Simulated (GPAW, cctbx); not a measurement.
## Bonding in SrCaZnRuO6 as X-rays see it

Question: by how much does bonding change the X-ray structure factors of SrCaZnRuO6, how firmly does DFT give the change, and what does a routine refinement make of it?

The cell comes from substitution in a known structure type and wasn't matched to any measured phase. All numbers below are calculated.

**1. Relax the structure**

The density hangs on the geometry, so cell and atoms are relaxed first, with the symmetry held. The cutoff is set higher than for the density because stress converges slowly with plane waves.

Settings: GPAW 26.7.0, PBE, 900 eV, 3×3×3 k-points, Fermi–Dirac width 0.05 eV, BFGS to 0.03 eV/Å.

```text
cell
1.0
     0.000000000    3.887000000    3.887000000
     3.887000000    0.000000000    3.887000000
     3.887000000    3.887000000    0.000000000
Ru Sr Zn Ca O
1 1 1 1 6
Direct
0.500000000 0.500000000 0.500000000
0.750000000 0.750000000 0.750000000
0.000000000 0.000000000 0.000000000
0.250000000 0.250000000 0.250000000
0.255600000 0.255600000 0.744400000
0.744400000 0.744400000 0.255600000
0.255600000 0.744400000 0.255600000
0.744400000 0.255600000 0.744400000
0.255600000 0.744400000 0.744400000
0.744400000 0.255600000 0.255600000
```

```console
$ OMP_NUM_THREADS=1 mpirun -n 4 gpaw python run.py > gpaw.log
```

```text
BFGS:    0      -63.191548        0.510518
BFGS:    1      -63.212836        0.506922
BFGS:    2      -63.255710        0.455233
BFGS:    3      -63.279119        0.399327
BFGS:    4      -63.324205        0.365306
BFGS:    5      -63.336788        0.167576
BFGS:    6      -63.339076        0.031003
BFGS:    7      -63.339198        0.002040
cell  5.5886 5.5886 5.5886  60.00 60.00 60.00
volume 123.426 A^3, largest force 0.002 eV/A, largest stress 0.03 GPa
```

After 7 steps the volume has changed by +5.1 % and the energy by -0.148 eV; the largest stress left is 0.03 GPa. It took 95 s on 4 cores of Intel(R) Xeon(R) Platinum 8488C (Sapphire Rapids) (shared host), peak memory 1.6 GiB.

Relaxed structure: F-43m (no. 216), a = 7.9035 Å, b = 7.9035 Å, c = 7.9035 Å, α = 90.00°, β = 90.00°, γ = 90.00°.

```
atom  mult.    x       y    z
 Ru1      4  1/2       0    0
 Sr1      4  1/4     3/4  3/4
 Zn1      4    0       0    0
 Ca1      4  1/4     1/4  3/4
  O1     24  1/2  0.2416    0
```

**2. The all-electron density**

X-rays see the whole electron density, so the PAW density is rebuilt with its core regions. Subtracting spherical free atoms from the same code cancels the cores and leaves the deformation density Δρ, the part due to bonding.

Settings: PBE, 550 eV, 4×4×4 k-points, Fermi–Dirac width 0.05 eV; primitive cell of 10 atoms.

```console
$ OMP_NUM_THREADS=1 mpirun -n 4 gpaw python run.py > gpaw.log
```

```text
|iter:   1|       0s |  -75.587197 | +0.44 |       |
|iter:   2|       1s |  -70.401777 | -0.27 | -0.87 |
|iter:   3|       2s |  -63.087212 | +0.11 | -0.95 |
...
|iter:  11|       7s |  -62.108614c| -6.00 | -4.44c|
|iter:  12|       7s |  -62.108614c| -7.09 | -5.13c|
|iter:  13|       8s |  -62.108614c| -8.01c| -5.87c|
```

```text
grid (64, 64, 64)  electrons 180.000  moved by bonding 2.568 e
deformation density beyond 0.5 A of the nuclei: max 0.228, min -0.597 e/A^3
atom        x       y       z   Voronoi charge  moment
Ru1    0.5000  0.5000  0.5000      0.753       0.00
Sr2    0.2500  0.2500  0.2500      0.199       0.00
Zn3    0.0000  0.0000  0.0000      0.470       0.00
Ca4    0.7500  0.7500  0.7500      0.301       0.00
O 5    0.7416  0.2584  0.7416     -0.287       0.00
O 6    0.2584  0.7416  0.2584     -0.287       0.00
O 7    0.2584  0.2584  0.7416     -0.287       0.00
O 8    0.7416  0.7416  0.2584     -0.287       0.00
O 9    0.2584  0.7416  0.7416     -0.287       0.00
O 10   0.7416  0.2584  0.2584     -0.287       0.00
mean inner potential of superposed free atoms 19.134 V
total magnetic moment 0.000 muB
```

Deformation density in a plane through the shortest contact of the Ru atom at the origin, in 0.01 e/Å³ (clipped at ±99); x from -1.6 to 3.5 Å, y from 2.4 down to -2.4 Å:

```text
 -2  -1   2   7  11   8  11   5   0  -2  -3  -3  -2   0   6  14
 -3  -1   5  13   .   .  14   7   1  -2  -3  -3  -2   1   7  14
 -3  -1   4  11   .   .  13   6   0  -2  -3  -3  -2   0   5  12
 -1  -1   0   7  16  19  11   2  -1  -1  -1   0  -1  -2  -1   3
  6   3  -3  -9 -17 -22 -11  -5   1   5   7   6   3  -2  -5  -8
 11  13  -4 -21 -17   . -17 -14   9  15   .  12   9   1  -9  -7
  .  22  -6 -57   .   .   . -26  15   .   .   .  11   4  -8   7
 12  13  -4 -21 -16   . -19 -13   9  14   .  13   8   1  -9  -7
  6   3  -3  -9 -18 -22 -11  -5   1   5   7   6   3  -2  -6  -8
 -1  -1   0   7  16  19  11   2  -1  -1  -1   0  -1  -2  -1   3
 -3  -2   4  11   .   .  12   6   0  -2  -3  -3  -2   0   5  11
 -3  -1   5  13   .   .  14   7   1  -2  -3  -3  -2   1   7  14
 -2  -1   2   7  10   9  10   5  -1  -2  -3  -3  -2   0   6  13
```

Atoms in or within 0.15 Å of the plane: Ru (0.0, 0.0), O (1.9, 0.0), O (0.0, 1.9), O (0.0, -1.9) Å. Dots mark points within about 0.45 Å of a nucleus; large values next to them are atomic features.

O gains most (-0.29 e) and Ru loses most (+0.75 e); O is the most electronegative element, but the order of the others doesn't follow electronegativity. Such charges fall far short of formal ones, since overlapping free atoms already put density on their neighbours. Along the shortest contact from the Ru atom at the map's origin, Ru–O at 1.91 Å, Δρ is -0.01 e/Å³ at the midpoint and highest, +0.22, 1.30 Å from Ru (points within 0.5 Å of a nucleus left out): little sits at the middle, as in a polar contact, whose build-up shifts to the more electronegative atom. At the midpoints of other shortest contacts it is -0.01 (Zn–O, 2.04 Å), -0.02 (O–O, 2.70 Å) and -0.01 (Ca–O, 2.79 Å) e/Å³. Point values carry grid noise of about 0.01 e/Å³. The run needed 13 iterations, 19 s.

**3. Structure factors**

The Fourier components of Δρ, added to those of the free atoms, give the static X-ray structure factors; the Mott–Bethe relation turns them into the Fourier components V of the potential that fast electrons feel.

```text
static structure factors of the conventional cell: F in electrons, V (Mott-Bethe) in volts
   h  k  l      d  |F| table  |F| free   |F| DFT   change   |V| free  |V| DFT  change %
   1  1  1  4.5631    90.396    90.332    90.373    0.042     1.502    1.519      1.2
   0  2  0  3.9517   121.677   120.952   120.943   -0.009     1.073    1.075      0.1
   0  2  2  2.7943   381.210   381.126   377.275   -3.851     6.059    6.338      4.6
   1  3  1  2.3830    74.026    74.062    73.436   -0.625     0.833    0.879      5.5
   2  2  2  2.2815    67.984    67.697    74.706    7.009     2.863    2.524    -11.8
   0  4  0  1.9759   494.240   492.994   496.082    3.088     8.177    8.065     -1.4
   1  3  3  1.8132    64.732    64.954    64.405   -0.549     0.526    0.547      4.1
   0  4  2  1.7673    87.414    86.658    87.202    0.544     1.168    1.152     -1.4
   2  4  2  1.6133   315.034   314.669   314.365   -0.304     3.591    3.599      0.2
   3  3  3  1.5210    59.025    59.233    58.910   -0.323     0.374    0.379      1.4
   1  5  1  1.5210    71.895    72.246    72.048   -0.198     0.790    0.795      0.7
   0  4  4  1.3972   401.957   401.790   402.046    0.256     5.716    5.711     -0.1
   1  5  3  1.3359    64.943    65.222    65.076   -0.145     0.557    0.560      0.5
   2  4  4  1.3172    70.212    69.950    70.360    0.411     0.895    0.889     -0.7
```

The largest X-ray change is +7.01 e on 222, 10.4 % of |F|. For electrons V goes as (Z − F)/g², and among components above 0.1 V the largest relative change is this: |V| of 222 moves by -11.8 % (2.86 to 2.52 V) against +10.4 % in |F|. The tabulated Hartree–Fock atoms differ from the free DFT atoms by up to 1.25 e, so the choice of reference atom matters too.

**4. Which functional?**

The same geometry is run with other functionals, to see whether the bonding signal is larger than the spread between approximations. Free atoms are LDA for LDA and PBE otherwise; meta-GGAs and hybrids keep PBE cores. Any other changed setting is in the row's label.

```
 run  ΔF 222 (e)  ΔF 022 (e)  ΔF 040 (e)  q(O) (e)  moved (e)  time
 PBE      +7.009      -3.851      +3.088    -0.287      2.568  19 s
 LDA      +6.621      -3.782      +2.718    -0.280      2.433  18 s
SCAN      +7.401      -4.110      +3.576    -0.310      2.804  29 s
```

At the base's settings ΔF(222) spans +6.621 to +7.401 e, a spread of 11 % of the PBE value; over the three listed reflections the spread is at most 28 %, so the sign holds and the size hangs on the functional. Times are from shared hosts.

**5. What a spherical-atom refinement makes of it**

Routine crystallography fits spherical atoms. To see the bias, intensities are simulated from tabulated atoms plus the DFT change ΔF, so that bonding alone can misfit (4110 reflections of the full sphere, merged to the counts below, to 0.5 Å, 1.5 % proportional noise plus counting noise, assumed isotropic U as listed, Δρ smeared by the mean U) and refined with cctbx over different ranges.

```csv
range,data,R1,GooF,U Ru1 (true 0.0069),U Sr1 (true 0.0073),U Zn1 (true 0.008),U Ca1 (true 0.0092),largest shift (Å),"Δρ max, min (e/Å³)"
all data,248,0.0053,1.64,0.0070,0.0072,0.0079,0.0093,0.0002,"0.22, -0.39"
"low resolution, d > 0.84",66,0.0061,2.72,0.0071,0.0068,0.0068,0.0101,0.0037,"0.16, -0.18"
"high order, d < 0.75",159,0.0042,0.94,0.0069,0.0073,0.0080,0.0091,0.0009,"0.10, -0.16"
"occupancies free, d > 0.7",100,0.0052,1.76,0.0075,0.0065,0.0066,0.0112,0.0007,"0.12, -0.22"
```

With all data GooF is 1.64, so the misfit of spherical atoms stands above the noise; the top residual peak lies 0.06 Å from O and 1.97 Å from Ru, on the atom. No U is off by more than 3 s.u. at low resolution. With Ru1 held at 1 and the scale free, the other occupancies refine to Sr1 0.978(0.017), Zn1 0.971(0.023), Ca1 1.020(0.008) and O1 1.032(0.012), within three s.u. of full.

**6. Answer**

Bonding moves 2.57 e in the primitive cell of SrCaZnRuO6 and changes the structure factors of the conventional cell in the table above by at most 7.01 e (222, 10.4 %). The shortest bond, Ru–O, has Δρ = -0.01 e/Å³ at its midpoint, low for a shared bond; with the charge transfer this is a polar contact. At the base's settings ΔF(222) spans +6.621 to +7.401 e, a spread of 11 % of the PBE value; over the three listed reflections the spread is at most 28 %, so the sign holds and the size hangs on the functional. With all data GooF is 1.64, so the misfit of spherical atoms stands above the noise. Limits: static density, frozen cores, no spin–orbit coupling.

[Outputs are excerpts: Python notices, other lines and further rows are left out; steps that failed or that the build refused (PBEsol, TPSS) are not shown.]

[Logs are printed without paths, hosts, clocks, repeated set-up lines and the standing remarks that a program may print on its own settings, such as how far it seeks lower states.]
